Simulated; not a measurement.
# λ, α²F and ρ(T) of PW (Pnma)

The plan: relax PW (Pnma), check its phonons, and, if the lattice is stable, compute its Eliashberg function and ρ(T).

Main program and level: unnamed code; DFT PBEsol, scalar-relativistic, plane waves, PAW; PAW set soft_1.

Report form: the programs' logs are mostly left out.

## (1) The structure

It takes space group Pnma (No. 62, orthorhombic). Conventional cell: a = 5.717 Å, b = 3.238 Å, c = 6.219 Å, α = 90.00°, β = 90.00°, γ = 90.00°. Nearest to P lie 5 W at 2.36 to 2.51 Å. Nearest to W lie 5 P at 2.36 to 2.51 Å. Farther neighbours are not listed.

## (2) Rough relaxation

The start is far from rest, so a relaxation with loose thresholds does the first part.

input.yaml reads:

```yaml
crystal:
  lattice:
    - [5.717, 0.0, 0.0]
    - [0.0, 3.238, 0.0]
    - [0.0, 0.0, 6.219]
  atoms:
    - { symbol: P, position: [0.8, 0.75, 0.62] }
    - { symbol: P, position: [0.2, 0.25, 0.38] }
    - { symbol: P, position: [0.7, 0.25, 0.12] }
    - { symbol: P, position: [0.3, 0.75, 0.88] }
    - { symbol: W, position: [0.0, 0.75, 0.175] }
    - { symbol: W, position: [0.0, 0.25, 0.825] }
    - { symbol: W, position: [0.5, 0.25, 0.675] }
    - { symbol: W, position: [0.5, 0.75, 0.325] }
kpoints:
  mp_grid: { grid: [4, 6, 4] }
hamiltonian:
  xc: pbesol
  pseudopotentials: { kind: paw, paw: { folder: soft_1 }, xc_functional: pbe }
scf:
  occupations: { method: gaussian, width: 0.1 }
output:
  forces: true
  stress: true
  eigenvalues: true
relax:
  adjacent_minimum: "off"
  f_tol: 0.05
  max_steps: 80
  cell: { stress_tol: 0.5 }
```

Command:

```sh
> dft run input.yaml --threads 16 --pin off --max-ram 92160MiB --backend cuda --events-out ev --progress --plain --runs-dir out --max-vram 78GiB
```

Run time: 5.2 s. Hardware: 1 × NVIDIA GB200 with 16 threads of Arm Neoverse V2, shared host; peak memory 1.1 GiB.

Relaxation path:

```
step  energy less that of the first step (eV)  largest force component (eV/Å)  pressure (GPa)  volume (Å³)
   1                                   0.0000                          2.9108           15.78       115.12
   2                                  -1.8847                          1.3680           -4.35       119.36
   3                                  -2.3101                          1.1428            0.99       114.56
   4                                  -2.3085                          0.5499            0.83       113.22
   5                                  -2.5110                          0.1474           -1.28       115.41
   6                                  -2.5240                          0.0999           -0.21       114.54
   7                                  -2.5263                          0.0199            0.08       114.40
   8                                  -2.5260                          0.0199            0.07       114.40
```

The log counts 1 steps on a newly chosen plane-wave basis, not all of them marked here; energy and pressure can jump at such steps. Relaxation step 4 was tried and not accepted.

The run keeps the 8 symmetry operations that it works with, so distortions that break them were not tested.

```
conventional cell, symmetrised  before  after  change
                         a (Å)   5.717  5.696  -0.4 %
                         b (Å)   3.238  3.239  +0.0 %
                         c (Å)   6.219  6.202  -0.3 %
              volume (Å³/atom)   14.39  14.30  -0.6 %
```

The atoms that moved most (Å, as changes of fractional coordinates times the final cell):

```
atom      dx     dy      dz  length
  P3  -0.100  0.000  -0.337   0.351
  P2  -0.100  0.000   0.337   0.351
  P4   0.100  0.000   0.337   0.351
  P1   0.100  0.000  -0.337   0.351
  W7   0.079  0.000   0.079   0.111
  W8  -0.079  0.000  -0.079   0.111
  W6   0.079  0.000  -0.079   0.111
  W5  -0.079  0.000   0.079   0.111
```

Numbers from this step:

```
pressure          : 0.07394 GPa
volume per atom   : 14.30 Å³/atom
metallic on mesh  : yes
gap on the k-mesh : 0 eV
```

The largest force is now 0.020 eV/Å and the largest stress component 0.23 GPa.

## (3) Relaxing cell and atoms

Lattice constant and positions set the bands and the force constants, so the cell is relaxed first.

input.yaml, the sections that differ from step 2:

```yaml
crystal:
  lattice:
    - [5.6956307469, 0.0, 0.0]
    - [0.0, 3.2386707172, 0.0]
    - [0.0, 0.0, 6.201696643]
  atoms:
    - { symbol: P, position: [0.8175170605, 0.75, 0.5656620398] }
    - { symbol: P, position: [0.1824829395, 0.25, 0.4343379602] }
    - { symbol: P, position: [0.6824829395, 0.25, 0.0656620398] }
    - { symbol: P, position: [0.3175170605, 0.75, 0.9343379602] }
    - { symbol: W, position: [-0.0138091931, 0.75, 0.1876991459] }
    - { symbol: W, position: [0.0138091931, 0.25, 0.8123008541] }
    - { symbol: W, position: [0.5138091931, 0.25, 0.6876991459] }
    - { symbol: W, position: [0.4861908069, 0.75, 0.3123008541] }
kpoints:
  mp_grid: { grid: [6, 8, 4] }
relax:
  adjacent_minimum: "off"
  f_tol: 0.005
  max_steps: 80
  cell: { stress_tol: 0.05 }
# hamiltonian, scf, output: as in step 2
```

Elapsed: 4.9 s, on 1 × NVIDIA GB200 with 16 threads; peak memory 1.1 GiB; 12 s of CPU time.

Relaxation path:

```
step  energy less that of the first step (eV)  largest force component (eV/Å)  pressure (GPa)  volume (Å³)
   1                                   0.0000                          0.0465           -0.01       114.40
   2                                  -0.0001                          0.0369           -0.24       114.27
   3                                  -0.0022                          0.0245            0.00       114.25
   4                                  -0.0023                          0.0156            0.02       114.23
   5                                  -0.0023                          0.0009           -0.03       114.23
   6                                  -0.0022                          0.0009           -0.03       114.23
```

The log counts 1 steps on a newly chosen plane-wave basis, not all of them marked here; energy and pressure can jump at such steps.

```
conventional cell, symmetrised  before  after  change
                         a (Å)   5.696  5.691  -0.1 %
                         b (Å)   3.239  3.227  -0.4 %
                         c (Å)   6.202  6.220  +0.3 %
              volume (Å³/atom)   14.30  14.28  -0.1 %
```

This step gave:

| Quantity | Value |
| --- | --- |
| pressure | -0.02743 GPa |
| volume per atom | 14.28 Å³/atom |

The largest force is now 8.6e-4 eV/Å and the largest stress component 0.037 GPa.

## (4) Tight relaxation

Phonons are second derivatives about the minimum, so the remaining forces must be small: the thresholds are tightened.

input.yaml reads:

```yaml
crystal:
  lattice:
    - [5.6909619378, 0.0, 0.0]
    - [0.0, 3.2269792904, 0.0]
    - [0.0, 0.0, 6.2202906297]
  atoms:
    - { symbol: P, position: [0.8182351094, 0.75, 0.5650386959] }
    - { symbol: P, position: [0.1817648906, 0.25, 0.4349613041] }
    - { symbol: P, position: [0.6817648906, 0.25, 0.0650386959] }
    - { symbol: P, position: [0.3182351094, 0.75, 0.9349613041] }
    - { symbol: W, position: [-0.0133862115, 0.75, 0.1880810624] }
    - { symbol: W, position: [0.0133862115, 0.25, 0.8119189376] }
    - { symbol: W, position: [0.5133862115, 0.25, 0.6880810624] }
    - { symbol: W, position: [0.4866137885, 0.75, 0.3119189376] }
kpoints:
  mp_grid: { grid: [6, 8, 5] }
hamiltonian:
  xc: pbesol
  pseudopotentials: { kind: paw, paw: { folder: soft_1 }, xc_functional: pbe }
scf:
  occupations: { method: methfessel_paxton, width: 0.2 }
output:
  forces: true
  stress: true
  eigenvalues: true
relax:
  adjacent_minimum: "off"
  f_tol: 0.001
  max_steps: 60
  cell: { stress_tol: 0.01 }
```

It took 4.1 s on 1 × NVIDIA GB200 with 16 threads; peak memory 1.2 GiB; 10 s of CPU time.

Little changed from the start: no atom moved by 0.005 Å and no cell edge by 0.1 %.

This step gave:

| Property | Result |
| --- | --- |
| pressure | 5.30e-5 GPa |

The largest force is now 5.7e-4 eV/Å and the largest stress component 3.0e-4 GPa, small enough for phonons.

## (5) Coupling and resistivity: q 2×3×2, k 6×9×4, scattering 8×12×8

Phonons, couplings and the Boltzmann equation in one run.

input.yaml reads:

```yaml
crystal:
  lattice:
    - [5.6878416164, 0.0, 0.0]
    - [0.0, 3.2266435202, 0.0]
    - [0.0, 0.0, 6.2228042216]
  atoms:
    - { symbol: P, position: [0.818297603, 0.75, 0.5649239723] }
    - { symbol: P, position: [0.181702397, 0.25, 0.4350760277] }
    - { symbol: P, position: [0.681702397, 0.25, 0.0649239723] }
    - { symbol: P, position: [0.318297603, 0.75, 0.9350760277] }
    - { symbol: W, position: [-0.0132852968, 0.75, 0.1880296913] }
    - { symbol: W, position: [0.0132852968, 0.25, 0.8119703087] }
    - { symbol: W, position: [0.5132852968, 0.25, 0.6880296913] }
    - { symbol: W, position: [0.4867147032, 0.75, 0.3119703087] }
kpoints:
  mp_grid: { grid: [6, 9, 4] }
hamiltonian:
  xc: pbesol
  pseudopotentials: { kind: paw, paw: { folder: soft_1 }, xc_functional: pbe }
scf:
  occupations: { method: methfessel_paxton, width: 0.2 }
output:
  eigenvalues: true
phonons:
  method: dfpt
  qmesh: [2, 3, 2]
  temperatures: { t_max: 1000, t_step: 50 }
  qpath:
    path:
      - [[0.0, 0.0, 0.0], [0.5, 0.0, 0.0], [0.5, 0.5, 0.0], [0.0, 0.5, 0.0], [0.0, 0.0, 0.0], [0.0, 0.0, 0.5], [0.5, 0.0, 0.5], [0.5, 0.5, 0.5], [0.0, 0.5, 0.5], [0.0, 0.0, 0.5]]
      - [[0.5, 0.0, 0.0], [0.5, 0.0, 0.5]]
    npoints: 6
  electrical_resistivity:
    mesh: [8, 12, 8]
    temperatures: [20.0, 50.0, 80.0, 100.0, 150.0, 200.0, 273.0, 300.0, 400.0, 500.0, 600.0, 800.0]
  superconductivity: { mesh: [8, 12, 8] }
```

Run time: 2 min. Hardware: 1 × NVIDIA GB200 with 16 threads; peak memory 6.7 GiB.

This step gave:

- zero point energy: 0.3724 eV/cell
- share of imaginary modes in the plain interpolation between solved wavevectors: 0
- highest frequency, solved or plainly interpolated: 427.9 cm⁻¹
- Debye temperature (second moment): 515 K
- resistivity at 300 K: 40.54 μΩ cm, mean of the axes
- coupling constant λ: 0.4108
- density of states at the Fermi level: 1.506 states/eV a spin and cell
- log mean phonon energy ħω_log: 19.58 meV
- transport coupling constant λ_tr: 0.4084, 0.4273, 0.4234 (xx, yy, zz)
- Drude plasma energy: 4.269, 3.559, 2.839 eV (xx, yy, zz)
- resistivity times mean free path: 12.55, 17.5, 25.93 × 10⁻¹⁶ Ω m² (xx, yy, zz)
- second-moment phonon energy ħω₂: 25.19 meV

Some points of the scattering mesh along the symmetry lines, up to three branches each (those of largest λ), at most 39 rows; the frequencies are those of the scattering step, which can differ from the solved and plainly interpolated ones; single rows converge slowly. Mode couplings:

```
 q1      q2   q3  branch  ħω (meV)     λ_q  half width (meV)
0.5     0.5    0       1     13.08  0.0659            0.0534
0.5     0.5    0       2     13.08  0.0659            0.0534
0.5     0.5    0       3     13.08  0.0659            0.0534
0.5  0.0833  0.5       1     12.01  0.0427            0.0291
0.5  0.0833  0.5       2     12.01  0.0427            0.0291
0.5  0.0833  0.5      11     21.35  0.0305            0.0657
  0  0.4167  0.5       3     13.87  0.0437            0.0398
  0  0.4167  0.5       4     13.87  0.0437            0.0398
  0  0.4167  0.5       7     19.71  0.0323            0.0594
0.5       0  0.5       1     12.14   0.046            0.0321
0.5       0  0.5       2     12.14   0.046            0.0321
0.5       0  0.5      11     21.39  0.0371            0.0804
```

By its own test the run is not converged in the mesh. λ = 0.411 and 40.5 μΩ cm at 300 K. The run's own test puts 40 % between its two finest meshes on the component of the resistivity at 300 K that moves most, so it is not converged. By the run's own test λ moves by 15 % between its two finest scattering meshes.

## (6) Coupling and resistivity: q 2×4×2, k 6×12×6, scattering 12×16×8

The next rung changes the q mesh, which sets the reach of the force constants and couplings; the k mesh of the density and its response; the scattering mesh, which samples the Fermi surface.

Changes to input.yaml since step 5:

```diff
@@ -15,3 +15,3 @@
 kpoints:
-  mp_grid: { grid: [6, 9, 4] }
+  mp_grid: { grid: [6, 12, 6] }
 hamiltonian:
@@ -25,3 +25,3 @@
   method: dfpt
-  qmesh: [2, 3, 2]
+  qmesh: [2, 4, 2]
   temperatures: { t_max: 1000, t_step: 50 }
@@ -33,4 +33,4 @@
   electrical_resistivity:
-    mesh: [8, 12, 8]
+    mesh: [12, 16, 8]
     temperatures: [20.0, 50.0, 80.0, 100.0, 150.0, 200.0, 273.0, 300.0, 400.0, 500.0, 600.0, 800.0]
-  superconductivity: { mesh: [8, 12, 8] }
+  superconductivity: { mesh: [12, 16, 8] }
```

Wall time 3 min (1 × NVIDIA GB200 with 16 threads); peak memory 8.3 GiB; 23 min of CPU time.

This step gave:

- zero point energy: 0.3713 eV/cell
- highest frequency, solved or plainly interpolated: 426.9 cm⁻¹
- Debye temperature (second moment): 513 K
- resistivity at 300 K: 40.07 μΩ cm, mean of the axes
- coupling constant λ: 0.4251
- density of states at the Fermi level: 1.566 states/eV a spin and cell
- log mean phonon energy ħω_log: 19.4 meV
- transport coupling constant λ_tr: 0.4248, 0.4422, 0.4307 (xx, yy, zz)
- Drude plasma energy: 4.292, 3.815, 2.804 eV (xx, yy, zz)
- resistivity times mean free path: 12.09, 16.03, 26.88 × 10⁻¹⁶ Ω m² (xx, yy, zz)
- second-moment phonon energy ħω₂: 24.99 meV

Solved on the 2×4×2 mesh alone; all other wavevectors are interpolated. Phonon branches along the path, in cm⁻¹:

```
    point  branch 1  branch 2  branch 3  branch 4  branch 21  branch 22  branch 23  branch 24
        Γ         0         0         0       128        380        410        420        427
  halfway        54        56        74       116        384        407        412        423
        X        94        94       105       105        393        393        415        415
  halfway        92        92       112       112        397        397        407        407
        S       102       102       102       102        397        397        397        397
  halfway        96        96       118       118        399        399        403        403
        Y       100       100       125       125        401        401        406        406
  halfway        77        88       104       134        390        401        404        415
        Γ         0         0         0       128        380        410        420        427
  halfway        39        53        80       116        385        413        413        424
        Z        82        82        96        96        398        398        418        418
  halfway        91        91        96        96        399        399        414        414
        U        98        98       120       120        402        402        408        408
  halfway       100       100       119       119        398        398        408        408
        R        98        98        98        98        406        406        406        406
  halfway        97        97       102       102        406        406        407        407
        T        95        95       107       107        406        406        408        408
  halfway        94        94       113       113        396        396        410        410
        Z        82        82        96        96        398        398        418        418
jump to X        94        94       105       105        393        393        415        415
  halfway        96        96       109       109        396        396        413        413
        U        98        98       120       120        402        402        408        408
```

The Eliashberg function α²F has structure finer than the step of the table below, so its rows give means over 1 meV, whole bins alone (the curve runs from 0.207 to 52.8 meV). Peaks (meV: height): α²F 12.6: 0.251, 18.4: 0.396, 19.2: 0.434, 38.7: 0.274, 49.5: 0.240; α²F tr 12.6: 0.278, 18.4: 0.415, 19.2: 0.443, 38.7: 0.256, 49.5: 0.250.

The Eliashberg function α²F by phonon energy; means over each step:

```
phonon energy (meV)      α²F   α²F tr
                  1   2.5e-6        0
                  2   1.5e-4   1.1e-5
                  3   6.2e-4   2.3e-4
                  4  0.00149   7.3e-4
                  5  0.00272  0.00180
                  6  0.00481  0.00381
                  7  0.00812  0.00699
                  8   0.0129   0.0119
                  9   0.0212   0.0202
                 10   0.0350   0.0344
                 11   0.0636   0.0644
                 12    0.174    0.190
                 13    0.218    0.246
                 14    0.195    0.210
                 15    0.141    0.143
                 16    0.175    0.185
                 17    0.224    0.240
                 18    0.307    0.316
                 19    0.362    0.369
                 20    0.281    0.282
                 21    0.235    0.234
                 22    0.164    0.159
                 23   0.0800   0.0749
                 24   0.0110  0.00891
                 25        0        0
                 26        0        0
                 27        0        0
                 28        0        0
                 29        0        0
                 30        0        0
                 31        0        0
                 32        0        0
                 33        0        0
                 34        0        0
                 35        0        0
                 36        0        0
                 37   0.0606   0.0748
                 38    0.218    0.230
                 39    0.212    0.191
                 40    0.180    0.153
                 41    0.142    0.136
                 42   0.0651   0.0602
                 43   0.0703   0.0706
                 44   0.0731   0.0721
                 45   0.0733   0.0700
                 46   0.0763   0.0696
                 47   0.0991   0.0921
                 48    0.132    0.121
                 49    0.166    0.165
                 50    0.187    0.186
                 51    0.146    0.137
                 52   0.0475   0.0414
```

Resistivity, by row:

```
T (K)  ρ_xx (μΩ cm)     ρ_yy     ρ_zz  ρ by Ziman's lowest order, mean  ρ by relaxation times, mean  within 2 % of the coarser mesh
   20       0.01696  0.02355  0.04684                          0.05872                      0.03353                              no
   50         1.003    1.406    2.407                            2.138                        1.585                              no
   80         3.436    4.789    8.301                            6.199                        5.338                              no
  100         5.342    7.402    12.92                            9.242                        8.274                              no
  150          10.4    14.23    25.02                            17.19                        16.03                              no
  200         15.52    21.11    37.07                            25.17                        23.84                              no
  273         22.83    30.97    54.06                            36.56                        34.96                              no
  300         25.49    34.57    60.16                            40.69                        38.97                              no
  400         35.18    47.76    82.09                            55.75                        53.52                              no
  500         44.77    60.91    103.3                            70.62                        67.79                              no
  600         54.39    74.21    124.2                            85.52                           82                              no
  800         74.01    101.7    165.8                            116.1                        110.8                              no
```

Some points of the scattering mesh along the symmetry lines, up to three branches each (those of largest λ), at most 39 rows; the frequencies are those of the scattering step, which can differ from the solved and plainly interpolated ones; single rows converge slowly. Mode couplings:

```
 q1      q2   q3  branch  ħω (meV)     λ_q  half width (meV)
0.5  0.4375    0       3     13.54  0.0888            0.0801
0.5  0.4375    0       4     13.54  0.0888            0.0801
0.5  0.4375    0       7     18.02  0.0609            0.0973
  0   0.125    0       1      4.72  0.0556            0.0061
  0   0.125    0       9     19.64  0.0544             0.103
  0   0.125    0      11     23.13  0.0559             0.147
0.5  0.0625  0.5       1     12.06  0.0402            0.0288
0.5  0.0625  0.5       2     12.06  0.0402            0.0288
0.5  0.0625  0.5      11     21.37  0.0321            0.0721
  0     0.5  0.5       1     11.93  0.0419            0.0293
  0     0.5  0.5       3     13.34  0.0462            0.0404
  0     0.5  0.5       4     13.34  0.0462            0.0404
0.5       0  0.5       1     12.13  0.0489            0.0354
0.5       0  0.5       2     12.13  0.0489            0.0354
0.5       0  0.5      11      21.4  0.0399            0.0899
```

(Continued in part 2 of 2.)

[Logs are printed without paths, hosts, clocks, repeated set-up lines and the standing remarks that a program may print on its own settings, such as how far it seeks lower states.]

[Hosts, paths, dates, database ids (printed as entryN), source tags and the programs' standing remarks are cut or masked in the printed files.]
